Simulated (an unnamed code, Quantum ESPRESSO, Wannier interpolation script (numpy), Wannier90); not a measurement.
# Do two codes agree on the Hall response of 2H RuCl2 monolayer?, part 2 of 2

The same cell of 2H RuCl2 monolayer goes through two programs. Which numbers are robust?

unnamed code, and Quantum ESPRESSO with Wannier90; PBE with U = 2 eV on Ru, plane waves, spinors with spin–orbit coupling; Wannier interpolation.

So far. Step 7 (Berry-phase sums): On the meshes from coarse to fine the spin Hall component z:xy at 300 K reads -0.014, -0.015 and -0.015 (hbar/e) e²/h. The value is small.

### 8. SCF on spinors, Quantum ESPRESSO

Level of this step: PBE+U plane-wave DFT on spinors with spin-orbit coupling, PseudoDojo norm-conserving fully relativistic potentials (Quantum ESPRESSO).

The second program starts from the same cell and the same pattern of moments (typed as fractions of the valence charge, somewhat larger).

Starting order: parallel moments, majority spin along (0.00, 0.00, 1.00).

scf.in reads:

```
&control
  calculation = 'scf', prefix = 'w', outdir = './tmp', pseudo_dir = './pseudo'
/
&system
  ibrav = 0, nat = 3, ntyp = 2
  ecutwfc = 71
  occupations = 'smearing', smearing = 'fd', degauss = 0.003675
  nbnd = 39
  noncolin = .true., lspinorb = .true.
  starting_magnetization(1) = 0.188, angle1(1) = 0.0000, angle2(1) = 0.0000
/
&electrons
  conv_thr = 1e-09, mixing_beta = 0.4, mixing_mode = 'plain', electron_maxstep = 100
/
CELL_PARAMETERS angstrom
 3.56775563 0.00000000 0.00000000
 -1.78387782 3.08976701 -0.00000000
 0.00000000 0.00000000 16.21000000
ATOMIC_SPECIES
 Ru 1.0 Ru.upf
 Cl 1.0 Cl.upf
ATOMIC_POSITIONS crystal
 Ru -0.00000000 -0.00000000 0.50000000
 Cl 0.33333333 0.66666667 0.59989064
 Cl 0.33333333 0.66666667 0.40010936
K_POINTS automatic
 7 7 1 0 0 0
HUBBARD ortho-atomic
 U Ru-4d 2.0
```

Launch:

```console
OMP_NUM_THREADS=1 mpirun -n 4 pw.x -nk 4 -in scf.in > scf.out
```

Output:

```text
[excerpt: banner, timings and solver notes left out]
Program PWSCF v.7.5 starts
     bravais-lattice index     =            0
     lattice parameter (alat)  =       6.7421  a.u.
     unit-cell volume          =    1205.8699 (a.u.)^3
     number of atoms/cell      =            3
     number of atomic types    =            2
     number of electrons       =        30.00
     number of Kohn-Sham states=           39
[...]
Note: The following floating-point exceptions are signalling: IEEE_UNDERFLOW_FLAG
Note: The following floating-point exceptions are signalling: IEEE_UNDERFLOW_FLAG
Note: The following floating-point exceptions are signalling: IEEE_UNDERFLOW_FLAG
Note: The following floating-point exceptions are signalling: IEEE_UNDERFLOW_FLAG
Note: The following floating-point exceptions are signalling: IEEE_UNDERFLOW_FLAG
Note: The following floating-point exceptions are signalling: IEEE_UNDERFLOW_FLAG
[key lines of the parts left out:]
total magnetization       =    -0.00     0.00     3.94 Bohr mag/cell
!    total energy              =    -267.65061096 Ry
the Fermi energy is    -1.3682 ev
convergence has been achieved in  19 iterations
```

Numbers from this step:

```yaml
fermi_energy: -1.368 eV
magnetization: 0, 0, 3.94 μB
absolute_magnetization: 3.95 μB
```

The run ends ferromagnetic, in the typed pattern.

### 9. Non-self-consistent run

This interface needs every point of a uniform mesh, without symmetry, and many empty states for the outer window.

nscf.in reads:

```
&control
  calculation = 'nscf', prefix = 'w', outdir = './tmp', pseudo_dir = './pseudo', verbosity = 'low'
/
&system
  ibrav = 0, nat = 3, ntyp = 2
  ecutwfc = 71
  occupations = 'smearing', smearing = 'fd', degauss = 0.003675
  nbnd = 102
  noncolin = .true., lspinorb = .true.
  starting_magnetization(1) = 0.188, angle1(1) = 0.0000, angle2(1) = 0.0000
  nosym = .true., noinv = .true.
/
&electrons
  conv_thr = 1e-09, mixing_beta = 0.4, mixing_mode = 'plain', electron_maxstep = 100, diago_full_acc = .true.
/
CELL_PARAMETERS angstrom
 3.56775563 0.00000000 0.00000000
 -1.78387782 3.08976701 -0.00000000
 0.00000000 0.00000000 16.21000000
ATOMIC_SPECIES
 Ru 1.0 Ru.upf
 Cl 1.0 Cl.upf
ATOMIC_POSITIONS crystal
 Ru -0.00000000 -0.00000000 0.50000000
 Cl 0.33333333 0.66666667 0.59989064
 Cl 0.33333333 0.66666667 0.40010936
K_POINTS crystal
25
 0.0000000000 0.0000000000 0.0000000000 0.04000000
 0.0000000000 0.2000000000 0.0000000000 0.04000000
 0.0000000000 0.4000000000 0.0000000000 0.04000000
 ... (the rest of the uniform mesh)
HUBBARD ortho-atomic
 U Ru-4d 2.0
```

Launch:

```console
OMP_NUM_THREADS=1 mpirun -n 4 pw.x -nk 4 -in nscf.in > nscf.out
```

Output:

```text
[excerpt: banner, timings and solver notes left out]
[banner, memory and clock lines left out]
     bravais-lattice index     =            0
     lattice parameter (alat)  =       6.7421  a.u.
     unit-cell volume          =    1205.8699 (a.u.)^3
     number of atoms/cell      =            3
     number of atomic types    =            2
     number of electrons       =        30.00
     number of Kohn-Sham states=          102
     kinetic-energy cutoff     =      71.0000  Ry
     charge density cutoff     =     284.0000  Ry
[...]
Hubbard U routines
Note: The following floating-point exceptions are signalling: IEEE_UNDERFLOW_FLAG
Note: The following floating-point exceptions are signalling: IEEE_UNDERFLOW_FLAG
Note: The following floating-point exceptions are signalling: IEEE_UNDERFLOW_FLAG
Note: The following floating-point exceptions are signalling: IEEE_UNDERFLOW_FLAG
Note: The following floating-point exceptions are signalling: IEEE_UNDERFLOW_FLAG
Note: The following floating-point exceptions are signalling: IEEE_UNDERFLOW_FLAG
Note: The following floating-point exceptions are signalling: IEEE_UNDERFLOW_FLAG
[key lines of the parts left out:]
the Fermi energy is    -1.3434 ev
```

### 10. Overlaps, projections and spin matrices

Overlaps between neighbouring points give spreads and the position operator; the spin matrices serve the spin current.

pw2wan.in reads:

```
&inputpp
  outdir = './tmp', prefix = 'w', seedname = 'w'
  write_mmn = .true., write_amn = .true., write_spn = .true., spn_formatted = .true.
/
```

Launch:

```console
OMP_NUM_THREADS=1 mpirun -n 4 pw2wannier90.x -in pw2wan.in > pw2wannier90.out
```

Output:

```text
[excerpt: banner, timings and solver notes left out]
[banner, memory and clock lines left out]
     Reading nscf_save data
     ./tmp/w.save/
     IMPORTANT: XC functional enforced from input :
     Exchange-correlation= PBE
                           (   1   4   3   4   0   0   0)
     Any further DFT definition will be discarded
     Please, verify this is what you really want
     Reading collected, re-writing distributed wavefunctions
      Spin CASE ( non-collinear )
  Wannier mode is: standalone
  -----------------
  *** Reading nnkp
  -----------------
[...]
0.000000    0.000000    2.271736  2  1  1    1.000000
[... cut ...]
  *** Compute  A projections
  Number of local k points =       25
  AMN calculated
  ---------------
  *** Compute  M
  ---------------
  Number of local k points =       25
  MMN calculated
  ------------------
  *** Compute  Spin
  ------------------
  Number of local k points =       25
  SPIN calculated
  *** Orbital terms are not computed
  *** SHC terms are not computed
  ----------------
  *** Write bands
  ----------------
  *** Plot info is not printed
  *** Parity info is not printed
  ------------
  *** Stop pp
  ------------
     Internal routines:
     Internal routines:
```

### 11. Wannier90

The subspace is chosen for smoothness across the zone with the frozen states kept; with no localisation steps the functions are the projections of the trial orbitals on that subspace.

w.win reads:

```
num_wann = 28
num_bands = 94
exclude_bands = 1-8
dis_win_max = 19.31
dis_froz_max = 1.91
dis_num_iter = 100
dis_conv_tol = 1e-7
dis_mix_ratio = 0.8
num_iter = 0
conv_tol = 1e-6
conv_window = 4
num_print_cycles = 50
guiding_centres = true
spinors = true
spn_formatted = true
write_u_matrices = true
begin projections
f=-0.000000,-0.000000,0.500000:s;d
f=0.333333,0.666667,0.599891:s;p
f=0.333333,0.666667,0.400109:s;p
end projections
begin unit_cell_cart
ang
 3.56775563 0.00000000 0.00000000
 -1.78387782 3.08976701 -0.00000000
 0.00000000 0.00000000 16.21000000
end unit_cell_cart
begin atoms_frac
Ru -0.00000000 -0.00000000 0.50000000
Cl 0.33333333 0.66666667 0.59989064
Cl 0.33333333 0.66666667 0.40010936
end atoms_frac
mp_grid = 5 5 1
begin kpoints
 0.0000000000 0.0000000000 0.0000000000
 0.0000000000 0.2000000000 0.0000000000
 0.0000000000 0.4000000000 0.0000000000
 ... (the rest of the uniform mesh)
end kpoints
```

Launch:

```console
OMP_NUM_THREADS=1 mpirun -n 4 wannier90.x w > wannier90.out
```

Output:

```text
[excerpt: banners, tables of k-points and intermediate centres left out]
                                    SYSTEM
                                    ------
                              Lattice Vectors (Ang)
                    a_1     3.567756   0.000000   0.000000
                    a_2    -1.783878   3.089767  -0.000000
                    a_3     0.000000   0.000000  16.210000
                   Unit Cell Volume:     178.69148  (Ang^3)
                        Reciprocal-Space Vectors (Ang^-1)
                    b_1     1.761103   1.016773  -0.000000
[...]
 All done: wannier90 exiting
```

Numbers from this step:

```
gauge-invariant spread : 26.06 Å²
diagonal spread        : 0.02179 Å²
off-diagonal spread    : 7.222 Å²
total spread           : 33.30 Å²
```

Interpolated by postw90 (geninterp) along a path through the zone, the model misses the run's bands near the Fermi energy by 4.6 meV r.m.s. (19 meV at most).

### 12. Sums over the zone

The same sums are made on Wannier90's model.

A script takes Wannier90's subspace and gauge as they are, with no iterations of its own, and reads the exact spin matrices. Pairs of states closer than 0.02 eV are damped in the spin and orbital sums (the key broadening serves the optics alone). Meshes are rounded to multiples of the Wannier mesh, and the results are averaged over the point group, which imposes its zeros and equalities. The cell holds 16.2 Å along the normal, vacuum included. Logs give S/cm of that cell; tables and results give the sheet's conductance, and components with a current or field along the normal have no meaning. The axis is that of the majority spin, which the programs print as a positive magnetization.

berry.in reads:

```
seed = w
model = wannier90
reduce_mesh = true
fermi_energy = -1.41883
temperature = 300
threads = 4
moments = 0.000 -0.000 2.980  -0.000 0.000 0.264  0.000 -0.000 0.264
meshes = 55 55 1  115 115 1  170 170 1
outer_window = -17.24 19.31
frozen_window = -17.24 1.91
broadening = 0.2
plane = -0.5 -0.5 -0.0  1 0 0  0 1 0
plane_points = 61
```

Launch:

```console
python berry.py berry.in
```

Output:

```text
Wannier interpolation of Berry-phase quantities

 bands 94, functions 28, k-points 25 (5 5 1), neighbours 8
 states in the outer window: 76 to 93; frozen: 26 to 27
 subspace: Omega_I = 26.0591 A^2 [...]; least singular value of the projections 3.52e-01; [...]; share on the trial orbitals 0.9872
 total spread 33.3034 A^2
   n      centre (A)                     spread (A^2)
   1   -0.0001    0.0000    8.1050     2.3572
   2   -0.0002    0.0001    8.1050     2.4116
   3    0.0000    0.0000    8.1050     0.9563
   4    0.0000    0.0000    8.1050     1.0483
   5    0.0000    0.0060    8.1050     0.8723
   6    0.0000    0.0006    8.1050     1.0374
[...]
sums are averaged over 12 operations of the point group (6 with time reversal)
 model ready after 1 s

 anomalous Hall conductivity at the Fermi level (S/cm)
   mesh            T = 0: yz          zx          xy    |  T: yz          zx          xy       seconds   points summed
   55   55    1          0.0         0.0         0.0  |         0.0         0.0        -0.1       1.3      3025
  115  115    1          0.0         0.0         0.0  |         0.0         0.0        -0.1       1.1      2500
  170  170    1          0.0         0.0         0.0  |         0.0         0.0        -0.1       2.1      5250
 mesh 55 55 1: spin Hall z:xy x:yz y:zx      -3.4      -1.5      -4.8; orbital     -89.1     -45.9      93.0; Nernst   0.000   0.000   0.004
 mesh 115 115 1: spin Hall z:xy x:yz y:zx      -3.4      -1.5      -4.8; orbital     -89.1     -45.9      93.0; Nernst   0.000   0.000   0.004
 mesh 170 170 1: spin Hall z:xy x:yz y:zx      -3.4      -1.5      -4.8; orbital     -89.1     -45.9      93.0; Nernst   0.000   0.000   0.004
 largest part removed by the averaging on the shifted mesh 55 55 1 (noise of model and mesh): ahc 0, shc 0, ohc 0

 at the Fermi level, T = 300 K: states below 22.000, density of states 0.001 /eV a cell
 anomalous Nernst conductivity yz zx xy (A/(m K)):     0.000     0.000     0.004
 plasma energies xx yy zz (eV):    0.015    0.015    0.000
 spin moment of the model (muB):    0.000    0.000    3.938
 orbital moment about the atoms (muB):   0.0000   0.0000   0.1325
 spin Hall conductivity ((hbar/e) S/cm); rows current, columns field
   x         0.0        0.0        0.0
             0.0        0.0       -1.5
             0.0        4.8        0.0
   y         0.0        0.0        1.5
             0.0        0.0        0.0
            -4.8        0.0        0.0
   z         0.0       -3.4        0.0
             3.4        0.0        0.0
             0.0        0.0        0.0
 orbital (atom-centred) Hall conductivity ((hbar/e) S/cm); rows current, columns field
   x         0.0        0.0        0.0
             0.0        0.0      -45.9
             0.0      -93.0        0.0
   y         0.0        0.0       45.9
             0.0        0.0        0.0
            93.0        0.0        0.0
   z         0.0      -89.1        0.0
            89.1        0.0        0.0
             0.0        0.0        0.0
[...]
curvature map on 61 x 61 points: largest |Omega| x y z (A^2)        0.0        0.0       59.9

 done after 7 s
```

Run time: 7.7 s. Hardware: 4 threads; peak memory 0.19 GiB.

The model follows the run's bands within 1.84 eV of the Fermi energy to 4.6 meV r.m.s. and 19 meV at worst, inside the 50 and 400 meV that were set as limits.

On the meshes from coarse to fine the Hall conductance at 300 K reads 0.000, 0.000 and 0.000 e²/h. The value is small.

On the meshes from coarse to fine the spin Hall component z:xy at 300 K reads -0.014, -0.014 and -0.014 (hbar/e) e²/h. The value is small.

### 13. Side by side

Potentials: norm-conserving in the unnamed code, norm-conserving in Quantum ESPRESSO (the same PseudoDojo files). Cutoffs 910 and 966 eV, self-consistent meshes 7×7×1 and 7×7×1, smearing 0.05 and 0.05 eV. U acts on each program's own orbitals.

```csv
quantity,unnamed code,Quantum ESPRESSO
"Hall conductivity, xy (e²/h)",-0.001,0
"Nernst conductivity, xy (nA/K)",0,0.007
spin Hall conductivity ((hbar/e) e²/h),-0.015,-0.014
"miss along the path near the Fermi energy, r.m.s. (eV)",0.004394,0.0046
```

The runs together. Table of anomalous Hall conductivity by shift of the Fermi energy, zero at the neutral filling:

```csv
shift of the Fermi energy (eV),unnamed code (e²/h),Quantum ESPRESSO (e²/h)
-1.50,-0.202,-0.141
-1.40,-0.027,0.018
-1.35,0.033,0.05
-1.25,0.003,-0.071
-1.20,-0.152,-0.305
-1.10,-0.919,-1.30
-1.00,-2.02,-2.26
-0.95,-2.38,-2.43
-0.85,-2.41,-2.41
-0.75,-2.52,-2.24
-0.70,-1.97,-1.54
-0.60,-0.782,-0.464
-0.55,-0.453,-0.344
-0.45,-0.727,-0.893
-0.35,-0.85,-0.591
-0.30,-0.413,-0.229
-0.20,-0.056,-0.029
-0.10,-0.003,-0.001
-0.05,-0.002,0
0.00,-0.001,0
0.05,-0.002,-0.002
0.10,-0.003,-0.013
0.20,-0.052,-0.119
0.30,-0.169,-0.211
0.35,-0.203,-0.223
0.45,-0.186,-0.176
0.55,-0.134,-0.126
0.60,-0.114,-0.107
0.70,-0.082,-0.076
0.75,-0.068,-0.063
0.85,-0.05,-0.051
0.95,-0.099,-0.187
1.00,-0.262,-0.477
1.10,-0.873,-0.946
1.20,-0.931,-0.811
1.25,-0.716,-0.482
1.35,-0.111,-0.017
1.40,0.008,0.043
1.50,0.066,0.076
```

### 14. Outcome

```json
{"Hall conductivity, xy, the unnamed code": "-0.001 e²/h", "Hall conductivity, xy, Quantum ESPRESSO": "0 e²/h", "spin Hall conductivity, the unnamed code": "-0.015 (hbar/e) e²/h", "spin Hall conductivity, Quantum ESPRESSO": "-0.014 (hbar/e) e²/h", "direct gap between filled and empty bands": "open", "Chern numbers of the planes": "0"}
```

What this shows: At the Fermi energy the Hall values are small in both programs, -0.001 and 0. All planes carry Chern number 0, so the filled bands give no quantised Hall current. At the Fermi energy the spin Hall values are small in both programs, -0.015 and -0.014. Both models are summed by one script on like meshes, so this tests the states and the Wannier functions, not the sum. The spin operators differ too: projected for the unnamed code, exact for Quantum ESPRESSO. The self-consistent runs give net moments of 3.93 and 3.94 μB a cell. In the results only the spin Hall component with the spin along the moments is given; where spin–orbit splittings are small, it also hangs on the damping of close pairs (0.02 eV here). Only the intrinsic part is computed; wherever there are carriers, scattering adds side-jump and skew parts of either sign. The typed magnetic state was kept; it was not shown to be the lowest, and a real sample may order otherwise.

[Logs and program files are shortened in this print: banners, set-up blocks, solver, clock and traceback lines can be left out without a mark of their own.]

[Logs are printed without paths, hosts, clocks, repeated set-up lines and the standing remarks that a program may print on its own settings, such as how far it seeks lower states.]

[Hosts, paths, dates, database ids (printed as entryN), source tags and the programs' standing remarks are cut or masked in the printed files.]

[Where a cell is said to come from a database of computed structures, the database is the Materials Project.]

[Lattice constants of own cells that a recipe calls measured were typed without a cited source.]
